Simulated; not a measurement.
## Simulated STM of Fe(100)-(2x1)-Au surface alloy

Aim: Tersoff-Hamann images and vacuum spectra of Fe(100)-(2x1)-Au surface alloy.

Calculated with an electronic-structure code; plane-wave DFT, PBE, built-in PAW, in the first sound run; inputs show where later runs differ.

Report form: the programs' logs are mostly left out.

### 1. Set-up

The cell holds 10 atoms: 9 Fe and 1 Au. Cell: a = 5.740 Å, b = 2.870 Å, c = 23.104 Å, α = 90.0°, β = 90.0°, γ = 90.0°. Vacuum lies along c.

### 2. Relaxation

The structure is relaxed first, because levels and dipoles at a surface follow the positions of the outer atoms.

input.yaml

```yaml
crystal:
  lattice:
    - [5.74, 0.0, 0.0]
    - [0.0, 2.87, 0.0]
    - [0.0, 0.0, 23.104]
  atoms:
    - { symbol: Fe, position: [0.0, 0.0, 0.367901662], spin: 2.5 }
    - { symbol: Fe, position: [0.5, 0.0, 0.367901662], spin: 2.5 }
    - { symbol: Fe, position: [0.25, 0.5, 0.4300121191], spin: 2.5 }
    - { symbol: Fe, position: [0.75, 0.5, 0.4300121191], spin: 2.5 }
    - { symbol: Fe, position: [0.0, 0.0, 0.4921225762], spin: 2.5 }
    - { symbol: Fe, position: [0.5, 0.0, 0.4921225762], spin: 2.5 }
    - { symbol: Fe, position: [0.25, 0.5, 0.5542330332], spin: 2.5 }
    - { symbol: Fe, position: [0.75, 0.5, 0.5542330332], spin: 2.5 }
    - { symbol: Fe, position: [0.0, 0.0, 0.6163434903], spin: 2.5 }
    - { symbol: Au, position: [0.5, 0.0, 0.632098338] }
magnetization:
  spin_polarized: true
kpoints:
  mp_grid: { grid: [5, 10, 1] }
hamiltonian:
  xc: pbe
scf:
  occupations: { method: fermi_dirac, width: 0.1 }
  convergence: { dr2_threshold: 1.0e-08 }
efield:
  axis: 3
  dipole_correction: true
  ramp_position: 0.97
  ramp_width: 0.06
relax:
  f_tol: 0.015
  max_steps: 90
  constraints: [{ sites: [0, 1, 2, 3] }]
output:
  write_potential: true
  write_density: true
  volumetric_format: npy
```

Command:

```
> dft run input.yaml --threads 4 --pin off --max-ram 6144MiB --backend cpu --events-out ev --progress --plain --runs-dir out
```

Run time: 5.1 min. Hardware: 4 threads of Arm Neoverse V1, shared host; peak memory 1.8 GiB; 20 min of CPU time.

Step by step:

```tsv
step	energy less that of the first step (eV)	largest force component (eV/Å)
1	0.0000	0.3376
2	-0.0222	0.2050
3	-0.0301	0.0391
4	-0.0304	0.0032
```

The run keeps the 4 symmetry operations that it works with, so distortions that break them were not tested.

The atoms that moved most (Å):

```tsv
atom	dx	dy	dz	length
Au10	0.000	0.000	-0.093	0.093
Fe9	0.000	0.000	-0.057	0.057
Fe8	0.024	0.000	0.000	0.024
Fe7	-0.024	0.000	0.000	0.024
Fe6	0.000	0.000	-0.024	0.024
Fe5	0.000	0.000	-0.014	0.014
```

Numbers from this step:

| Quantity | Value |
| --- | --- |
| energy at zero smearing | -53469.1386 eV |
| total moment | 23.97 μB |
| work function, upper face | 4.522 eV |
| work function, lower face | 3.845 eV |
| dipole along the normal | -0.06161 e·Å |
| step between the vacuum levels | 0.6768 eV |

Site moment by atom:

```tsv
atom	site moment (μB)
Fe1	2.98
Fe2	2.97
Fe3	2.39
Fe4	2.39
Fe5	2.49
Fe6	2.54
Fe7	2.55
Fe8	2.55
Fe9	2.88
Au10	0.09
```

The relaxation took 4 steps and lowered the energy by 0.030 eV; the largest force on the free atoms ends at 0.0032 eV/Å.

The work function of the upper face is 4.52 eV.

### 3. Images and spectra

This step: plane-wave DFT, PBE, built-in PAW; Tersoff-Hamann images.

In the Tersoff-Hamann model the current follows the density of the states between the Fermi level and the bias, at the tip's place. That density is a faint tail, so the mesh is dense, empty bands are added and converged tightly, and narrow windows give the spectrum.

input.yaml

```yaml
crystal:
  lattice:
    - [5.74, 0.0, 0.0]
    - [0.0, 2.87, 0.0]
    - [0.0, 0.0, 23.104]
  atoms:
    - { symbol: Fe, position: [0.0, 0.0, 0.367901662], spin: 2.5 }
    - { symbol: Fe, position: [0.5, 0.0, 0.367901662], spin: 2.5 }
    - { symbol: Fe, position: [0.25, 0.5, 0.4300121191], spin: 2.5 }
    - { symbol: Fe, position: [0.75, 0.5, 0.4300121191], spin: 2.5 }
    - { symbol: Fe, position: [0.0, 0.0, 0.4915192695], spin: 2.5 }
    - { symbol: Fe, position: [0.5, 0.0, 0.491080337], spin: 2.5 }
    - { symbol: Fe, position: [0.2457548715, 0.5, 0.5542417914], spin: 2.5 }
    - { symbol: Fe, position: [0.7542451285, 0.5, 0.5542417914], spin: 2.5 }
    - { symbol: Fe, position: [0.0, 0.0, 0.6138767757], spin: 2.5 }
    - { symbol: Au, position: [0.5, 0.0, 0.6280779729] }
magnetization:
  spin_polarized: true
kpoints:
  mp_grid: { grid: [10, 20, 1] }
hamiltonian:
  xc: pbe
scf:
  occupations: { method: fermi_dirac, width: 0.05 }
  convergence: { dr2_threshold: 1.0e-09 }
  n_extra_bands: 22
efield:
  axis: 3
  dipole_correction: true
  ramp_position: 0.97
  ramp_width: 0.06
output:
  band_densities:
    - { e_range: [-0.05, 0] }
    - { e_range: [-0.4, 0] }
    - { e_range: [-1.2, 0] }
    - { e_range: [0, 0.05] }
    - { e_range: [0, 0.4] }
    - { e_range: [0, 1.2] }
    - { e_range: [-2.0, -1.8] }
    - { e_range: [-1.8, -1.6] }
    - { e_range: [-1.6, -1.4] }
    - { e_range: [-1.4, -1.2] }
    - { e_range: [-1.2, -1.0] }
    - { e_range: [-1.0, -0.8] }
    - { e_range: [-0.8, -0.6] }
    - { e_range: [-0.6, -0.4] }
    - { e_range: [-0.4, -0.2] }
    - { e_range: [-0.2, 0.0] }
    - { e_range: [0.0, 0.2] }
    - { e_range: [0.2, 0.4] }
    - { e_range: [0.4, 0.6] }
    - { e_range: [0.6, 0.8] }
    - { e_range: [0.8, 1.0] }
    - { e_range: [1.0, 1.2] }
    - { e_range: [1.2, 1.4] }
    - { e_range: [1.4, 1.6] }
    - { e_range: [1.6, 1.8] }
    - { e_range: [1.8, 2.0] }
  band_residual_tolerance: 0.0001
  dos: { projected: true, e_range: [-5, 4] }
  write_potential: true
  write_density: true
  volumetric_format: npy
```

Wall time 11 min (4 threads); peak memory 4.9 GiB; 45 min of CPU time.

This step gave:

| Item | Value |
| --- | --- |
| energy at zero smearing | -53469.1468 eV |
| total moment | 24.19 μB |
| work function, upper face | 4.513 eV |
| work function, lower face | 3.819 eV |
| dipole along the normal | -0.06317 e·Å |
| decay constant at -0.05 V | 1.146 Å⁻¹ |
| decay constant at -0.4 V | 1.154 Å⁻¹ |
| decay constant at -1.2 V | 1.189 Å⁻¹ |
| decay constant at +0.05 V | 1.132 Å⁻¹ |
| decay constant at +0.4 V | 1.091 Å⁻¹ |
| decay constant at +1.2 V | 1.040 Å⁻¹ |
| step between the vacuum levels | 0.6939 eV |

Tip height over the top atom over a1 and a2. Constant current at the density 4.437e-06 e/Å^3, sample bias +0.05 V, tip polarisation 0.4 along the up spin.

Values in Å, 12 rows by 16 columns, each cell a mean:
```
3.13 3.18 3.27 3.37 3.49 3.58 3.64 3.68 3.69 3.68 3.63 3.57 3.46 3.36 3.25 3.16
3.14 3.18 3.27 3.38 3.49 3.58 3.64 3.68 3.69 3.68 3.63 3.57 3.46 3.36 3.25 3.17
3.15 3.19 3.28 3.38 3.49 3.58 3.64 3.68 3.69 3.67 3.63 3.57 3.46 3.36 3.26 3.18
3.17 3.21 3.28 3.38 3.49 3.58 3.64 3.68 3.69 3.67 3.63 3.56 3.46 3.36 3.27 3.20
3.18 3.21 3.29 3.38 3.49 3.58 3.64 3.68 3.69 3.67 3.63 3.56 3.46 3.36 3.27 3.20
3.18 3.22 3.29 3.38 3.49 3.58 3.64 3.68 3.69 3.67 3.63 3.56 3.46 3.37 3.27 3.21
3.18 3.22 3.29 3.38 3.49 3.58 3.64 3.68 3.69 3.67 3.63 3.56 3.46 3.37 3.27 3.21
3.17 3.21 3.28 3.38 3.49 3.58 3.64 3.68 3.69 3.67 3.63 3.56 3.46 3.36 3.27 3.20
3.16 3.20 3.28 3.38 3.49 3.58 3.64 3.68 3.69 3.67 3.63 3.57 3.46 3.36 3.26 3.19
3.14 3.19 3.27 3.38 3.49 3.58 3.64 3.68 3.69 3.67 3.63 3.57 3.46 3.36 3.26 3.18
3.13 3.18 3.27 3.38 3.49 3.58 3.64 3.68 3.69 3.68 3.63 3.57 3.46 3.36 3.25 3.17
3.13 3.17 3.27 3.37 3.49 3.58 3.64 3.68 3.69 3.68 3.63 3.57 3.46 3.36 3.25 3.16
```
Columns: a1 from 0 to 0.95; rows upwards: a2 from 0 to 0.95.

Tip height over the top atom over a1 and a2. Constant current at the density 7.931e-06 e/Å^3, sample bias -0.05 V.

Ten even steps from '0' (3.12 Å) to '9' (3.74 Å):
```
00124578999998754210
00124578999998754210
00124578999998754210
00124578999998754210
00123568999998653210
00123568899988653210
00123568899988653210
00123567899987653210
00123567899987653210
00123567899987653210
00123567899987653210
00123567899987653210
00123568899988653210
00123568899988653210
00123568999998653210
00124578999998754210
00124578999998754210
00124578999998754210
00124578999998754210
00124578999998754210
```
Columns: a1 from 0 to 0.95; rows upwards: a2 from 0 to 0.95.

Tip height over the top atom over a1 and a2. Constant current at the density 2.977e-05 e/Å^3, sample bias -0.4 V, tip polarisation 0.4 along the up spin.

Ten even steps from '0' (3.24 Å) to '9' (3.69 Å):
```
00124578999998754210
00124578999998754210
00124578999998754210
00123568899988653210
00123567899987653210
00123567899987653210
00123567899987653210
00123467899987643210
00023467889887643200
00023467889887643200
00023467889887643200
00123467899987643210
00123567899987653210
00123567899987653210
00123567899987653210
00123568899988653210
00124578999998754210
00124578999998754210
00124578999998754210
00124578999998754210
```
Columns: a1 from 0 to 0.95; rows upwards: a2 from 0 to 0.95.

Tip height over the top atom over a1 and a2. Constant current at the density 6.420e-05 e/Å^3, sample bias -1.2 V, tip polarisation 0.4 along the up spin.

Ten even steps from '0' (3.33 Å) to '9' (3.65 Å):
```
00124568999998654210
00123568999998653210
00123567899987653210
00123567899987653210
00123467899987643210
00123467889887643210
00013457888887543100
00012457788877542100
00012456788876542100
00012456788876542100
00012456788876542100
00012457788877542100
00013457888887543100
00123467889887643210
00123467899987643210
00123567899987653210
00123567899987653210
00123568999998653210
00124568999998654210
00124568999998654210
```
Columns: a1 from 0 to 0.95; rows upwards: a2 from 0 to 0.95.

Density over a1 and a2. Constant height 3.5 Å over the top atom, sample bias -0.05 V, tip polarisation 0.4 along the up spin.

Ten even steps from '0' (0.38 × 1e-5 e/Å³) to '9' (1.11 × 1e-5 e/Å³):
```
00012357899987532100
00012356899986532100
00012356899986532100
00012356899986532100
00012346789876432100
00012346788876432100
00011346788876431100
00011345788875431100
00001345788875431000
00001345788875431000
00001345788875431000
00011345788875431100
00011346788876431100
00012346788876432100
00012346789876432100
00012356899986532100
00012356899986532100
00012356899986532100
00012357899987532100
00012357899987532100
```
Columns: a1 from 0 to 0.95; rows upwards: a2 from 0 to 0.95.

Table of local density of states 4 A over the top atom by energy, zero at the Fermi level; values in e/(Å³ eV):

```tsv
energy (eV)	mean over the cell	over Au (atom 10)	over Fe (atom 9)
-1.90	1.7e-5	2.7e-5	1.1e-5
-1.70	9.7e-6	1.2e-5	9.8e-6
-1.50	8.7e-6	1.1e-5	7.4e-6
-1.30	8.5e-6	1.2e-5	6.2e-6
-1.10	9.5e-6	1.3e-5	7.1e-6
-0.90	1.2e-5	1.6e-5	9.6e-6
-0.70	1.3e-5	1.4e-5	1.2e-5
-0.50	2.0e-5	2.9e-5	1.3e-5
-0.30	2.6e-5	3.7e-5	1.6e-5
-0.10	3.7e-5	6.2e-5	1.8e-5
-0.03	5.1e-5	8.5e-5	2.4e-5
0.03	4.5e-5	6.8e-5	2.4e-5
0.10	4.5e-5	6.0e-5	3.1e-5
0.30	3.7e-5	4.4e-5	3.2e-5
0.50	4.2e-5	5.5e-5	3.2e-5
0.70	6.0e-5	7.3e-5	5.0e-5
0.90	7.6e-5	8.2e-5	7.6e-5
1.10	1.0e-4	7.7e-5	1.4e-4
1.30	6.8e-5	6.1e-5	8.3e-5
1.50	5.6e-5	7.0e-5	5.2e-5
1.70	7.7e-5	1.0e-4	5.9e-5
1.90	8.3e-5	1.1e-4	6.1e-5
```

Table of spin polarisation of the vacuum states at 4 A by energy, zero at the Fermi level:

```tsv
energy (eV)	mean over the cell	over Au (atom 10)	over Fe (atom 9)
-1.90	0.503	0.533	0.523
-1.70	0.431	0.147	0.849
-1.50	0.197	0.178	0.278
-1.30	-0.154	-0.182	-0.0353
-1.10	0.511	0.463	0.609
-0.90	0.103	-3.6e-4	0.326
-0.70	-0.293	-0.305	-0.217
-0.50	-0.630	-0.666	-0.564
-0.30	-0.600	-0.665	-0.421
-0.10	-0.682	-0.766	-0.371
-0.03	-0.416	-0.563	0.119
0.03	-0.907	-0.922	-0.875
0.10	-0.151	-0.200	-0.0230
0.30	0.771	0.776	0.825
0.50	-0.166	-0.248	-0.0628
0.70	0.108	0.137	0.107
0.90	-0.0413	0.175	-0.259
1.10	-0.597	-0.270	-0.771
1.30	-0.0922	0.0869	-0.233
1.50	0.0545	0.305	-0.288
1.70	-0.245	-0.359	-0.0486
1.90	0.0945	0.122	0.0469
```

States from 0 to 0.05 eV. The planar mean of the window's density by height over the top atom:

```tsv
height over the top atom (Å)	planar mean of the window's density (e/Å³)
1.50	5.5e-4
1.75	3.3e-4
2.00	1.9e-4
2.25	1.1e-4
2.50	6.5e-5
2.75	3.7e-5
3.00	2.1e-5
3.25	1.2e-5
3.50	7.0e-6
3.75	4.0e-6
4.00	2.3e-6
4.25	1.3e-6
4.50	7.2e-7
4.75	4.1e-7
5.00	2.3e-7
5.25	1.3e-7
5.50	7.4e-8
5.75	4.2e-8
6.00	2.4e-8
6.25	1.4e-8
6.50	7.8e-9
6.75	4.5e-9
7.00	2.7e-9
```

Projected DOS per atom over height of the atomic layer and energy from the Fermi level. Layers: Fe2 Fe2 Fe2 Fe2 FeAu from below.

Values in states/eV, 22 rows by 5 columns, each cell a mean:
```
0.17 0.20 0.22 0.19 0.17
0.23 0.26 0.29 0.25 0.20
0.24 0.34 0.32 0.30 0.20
0.28 0.69 0.58 0.56 0.24
0.73 1.70 1.72 1.37 0.49
1.15 1.69 1.86 1.75 0.96
2.05 1.57 1.24 1.52 1.05
1.10 0.63 0.57 0.86 0.81
1.60 0.49 0.65 0.65 0.76
1.91 0.63 0.73 1.04 0.68
0.83 1.50 1.56 1.35 0.84
1.13 1.87 1.66 1.69 1.17
1.97 3.73 3.47 3.30 1.29
1.96 2.53 2.04 2.43 1.33
1.76 1.15 1.39 1.51 1.76
2.34 1.23 1.43 1.15 1.44
2.62 1.26 1.20 1.18 1.23
1.80 1.28 1.74 1.39 1.87
1.61 1.27 1.15 0.99 1.99
1.03 1.02 0.78 0.74 2.06
0.74 0.84 0.94 0.81 2.61
0.26 0.42 0.54 0.65 2.02
```
Columns: height of the atomic layer (Å) from 8.5 to 14.3; rows upwards: energy from the Fermi level (eV) from -4.97 to 3.85.

Site moment by atom:

```tsv
atom	site moment (μB)
Fe1	3.00
Fe2	2.98
Fe3	2.42
Fe4	2.42
Fe5	2.52
Fe6	2.58
Fe7	2.57
Fe8	2.57
Fe9	2.88
Au10	0.09
```

Spin density in the ca plane at fractional y = 0.000, with atoms of Fe and Au within 0.2 Å of it.

Values in e/Å³, 8 rows by 16 columns, each cell a mean:
```
0.0 0.2 1.7 0.0 0.4 1.3 0.0 0.8 1.0 0.0 0.0 0.0 0.0 0.0 0.0 0.0
0.0 0.0 0.0 0.0 0.0 0.0 0.0 0.0 0.0 0.0 0.0 0.0 0.0 0.0 0.0 0.0
0.0 0.1 0.1 0.0 0.0 0.1 0.0 0.0 0.0 0.0 0.0 0.0 0.0 0.0 0.0 0.0
0.0 0.4 2.9 0.1 0.7 2.3 0.0 0.0 0.0 0.0 0.0 0.0 0.0 0.0 0.0 0.0
0.0 0.2 1.7 0.0 0.4 1.4 0.0 0.0 0.0 0.0 0.0 0.0 0.0 0.0 0.0 0.0
0.0 0.0 0.0 0.0 0.0 0.0 0.0 0.0 0.0 0.0 0.0 0.0 0.0 0.0 0.0 0.0
0.0 0.1 0.1 0.0 0.0 0.1 0.0 0.1 0.1 0.0 0.0 0.0 0.0 0.0 0.0 0.0
0.0 0.4 2.9 0.1 0.6 2.3 0.0 1.5 1.8 0.0 0.0 0.0 0.0 0.0 0.0 0.0
```
Columns run along c (16.0 Å, from fractional 0.27 to 0.97 of the cell), rows up along a (5.7 Å). Atoms in or near the plane, at fractional coordinates: Fe at (0.37, 0.00), Fe at (0.37, 0.50), Fe at (0.49, 0.00), Fe at (0.49, 0.50), Fe at (0.61, 0.00), Au at (0.63, 0.50).

Band density in the ca plane at fractional y = 0.000, with atoms of Fe and Au within 0.2 Å of it.

Ten steps, logarithmic in the rise over the least value, from '0' (0.000 Å⁻³) to '9' (0.074 Å⁻³), each cell a mean:
```
00124788410138873112588631100000000000000000
00123544310124443112444421000000000000000000
00122222111111122112322211000000000000000000
00122221111111111111111111100000000000000000
01122222110111111111111222110000000000000000
01123444310013322110013422210000000000000000
01234787520026853210145433311000000000000000
01234798520037863210245534321000000000000000
01124666420025642210124423210000000000000000
01123323210012111111012322210000000000000000
00122221111111111111111111100000000000000000
00122221111111111112221111100000000000000000
00123333210122232112333221000000000000000000
00124676410136763112567521000000000000000000
00123798410038972111599621100000000000000000
```
Columns run along c (16.0 Å, from fractional 0.27 to 0.97 of the cell), rows up along a (5.7 Å). Atoms in or near the plane, at fractional coordinates: Fe at (0.37, 0.00), Fe at (0.37, 0.50), Fe at (0.49, 0.00), Fe at (0.49, 0.50), Fe at (0.61, 0.00), Au at (0.63, 0.50).

Band density in the ca plane at fractional y = 0.000, with atoms of Fe and Au within 0.2 Å of it.

Ten steps, logarithmic in the rise over the least value, from '0' (0.00 Å⁻³) to '9' (0.74 Å⁻³), each cell a mean:
```
00013686310138873101488521000000000000000000
00012343210124442101344311000000000000000000
00011111100011111011222211000000000000000000
00001111100011111111111211000000000000000000
00011111100011111111111222100000000000000000
00012343210024342210023332110000000000000000
00013687310037873210144433210000000000000000
00013697310038973210145433210000000000000000
00012565310136653210034333210000000000000000
00011222110012122111012222100000000000000000
00011111100011111111111221100000000000000000
00011111100011111011222211000000000000000000
00011222100122222101233211000000000000000000
00012565310136763101466421000000000000000000
00013697310038972111489520000000000000000000
```
Columns run along c (16.0 Å, from fractional 0.27 to 0.97 of the cell), rows up along a (5.7 Å). Atoms in or near the plane, at fractional coordinates: Fe at (0.37, 0.00), Fe at (0.37, 0.50), Fe at (0.49, 0.00), Fe at (0.49, 0.50), Fe at (0.61, 0.00), Au at (0.63, 0.50).

By hand: a state at energy E under a flat barrier decays with κ = 0.512 √(barrier in eV) Å⁻¹. For the window at +0.05 V the mean barrier is 4.51 − (+0.03) = 4.49 eV, so κ = 1.09 Å⁻¹ for states at the zone centre; the fit gives 1.13 Å⁻¹. It is larger, as for states with momentum along the surface, which decay faster.

Over the biases and setpoints the corrugation runs from 0.084 to 0.62 Å.

### 4. A changed input

A run with a changed input: it repeats the earlier run that gave the images with kpoints.mp_grid.grid from [10, 20, 1] to [3, 5, 1]; its output block differs too.

input.yaml, the sections that differ from step 3:

```yaml
kpoints:
  mp_grid: { grid: [3, 5, 1] }
output:
  band_densities: [{ e_range: [-0.4, 0] }, { e_range: [0, 0.4] }]
  write_potential: true
  write_density: true
  volumetric_format: npy
# crystal, magnetization, hamiltonian, scf, efield: as in step 3
```

It took 53 s on 4 threads; peak memory 1.3 GiB; 3.4 min of CPU time.

```tsv
quantity	this run	earlier run	difference
work function, upper face (eV)	4.526	4.513	0.013
work function, lower face (eV)	3.879	3.819	0.060
dipole along the normal (e·Å)	-0.05888	-0.06317	0.0043
total moment (μB)	24.67	24.19	0.49
decay constant at -0.4 V (Å⁻¹)	1.124	1.154	-0.029
corrugation at -0.4 V, setpoint from 3.5 Å (Å)	0.3090	0.5598	-0.25
corrugation at -0.4 V, setpoint from 3.5 Å, polarised tip (Å)	0.2477	0.4558	-0.21
decay constant at +0.4 V (Å⁻¹)	1.131	1.091	0.040
corrugation at +0.4 V, setpoint from 3.5 Å (Å)	0.5224	0.2839	0.24
```

What moves beyond 0.01 in its unit (for the dipole 0.5 % and 5e-5 e·Å, for corrugations under 0.1 Å a tenth of their size): corrugation at -0.4 V, setpoint from 3.5 Å (-0.251 Å), total moment (+0.487 μB), corrugation at +0.4 V, setpoint from 3.5 Å (+0.238 Å), corrugation at -0.4 V, setpoint from 3.5 Å, polarised tip (-0.208 Å) and dipole along the normal (+0.00429 e·Å), among others.

The change shows in the results, which are not taken further.

### 5. The same run with other settings

An input spoilt on purpose, to show how the run answers: it repeats the earlier run that gave the images with efield.ramp_position from 0.97 to 0.467, and scf.max_iter set to 75; its output block differs too.

Changes to input.yaml since step 4:

```diff
@@ -19,3 +19,3 @@
 kpoints:
-  mp_grid: { grid: [3, 5, 1] }
+  mp_grid: { grid: [10, 20, 1] }
 hamiltonian:
@@ -26,2 +26,3 @@
   n_extra_bands: 22
+  max_iter: 75
 efield:
@@ -29,3 +30,3 @@
   dipole_correction: true
-  ramp_position: 0.97
+  ramp_position: 0.467
   ramp_width: 0.06
```

Wall time 0.53 s (4 threads); peak memory 1.9 GiB.

The input was rejected at the start.

The program's message: “Error: efield: ion 4 (Fe) at fractional coordinate 0.4915 along the field axis lies inside the sawtooth ramp with 2 of the planes that the density is read on at each end, [0.4545, 0.5395] — the ramp m …”

The fault put into the input: the ramp among the atoms.

### 6. Summary of results

```
work function                                                          : 4.51 eV
filled states, sample bias -0.05 V, setpoint the mean density at 3.5 Å : corrugation 0.62 Å, highest over Au
filled states, sample bias -0.4 V, setpoint the mean density at 3.5 Å  : corrugation 0.56 Å, highest over Au
filled states, sample bias -1.2 V, setpoint the mean density at 3.5 Å  : corrugation 0.40 Å, highest over Au
empty states, sample bias +0.05 V, setpoint the mean density at 3.5 Å  : corrugation 0.59 Å, highest over Au
empty states, sample bias +0.4 V, setpoint the mean density at 3.5 Å   : corrugation 0.28 Å, highest over Au
empty states, sample bias +1.2 V, setpoint the mean density at 3.5 Å   : corrugation 0.084 Å, highest over Au
```

What this shows: The bright spots lie over Au in the filled states and over Au in the empty states, with corrugations from 0.084 to 0.62 Å. Between 3 and 5 Å the density falls as exp(−2κz) with κ from 1.04 to 1.19 Å⁻¹, so the current drops by a factor of 8.0 to 11 per ångström. A spin-polarised tip changes the corrugation; over all biases run the largest change is from 0.62 to 0.46 Å. Windows of 0.1 eV or less hold few states of the mesh, so their images are sensitive to sampling. The Tersoff-Hamann model takes an s-wave tip and leaves out forces between tip and sample. The in-plane cell was held at the value typed in, not relaxed. The magnetic order is the one reached from the typed start; other orders were not compared. Spin-orbit coupling is left out, which matters for the bands of elements this heavy.

[Logs are printed without paths, hosts, clocks, repeated set-up lines and the standing remarks that a program may print on its own settings, such as how far it seeks lower states.]

[Hosts, paths, dates, database ids (printed as entryN), source tags and the programs' standing remarks are cut or masked in the printed files.]
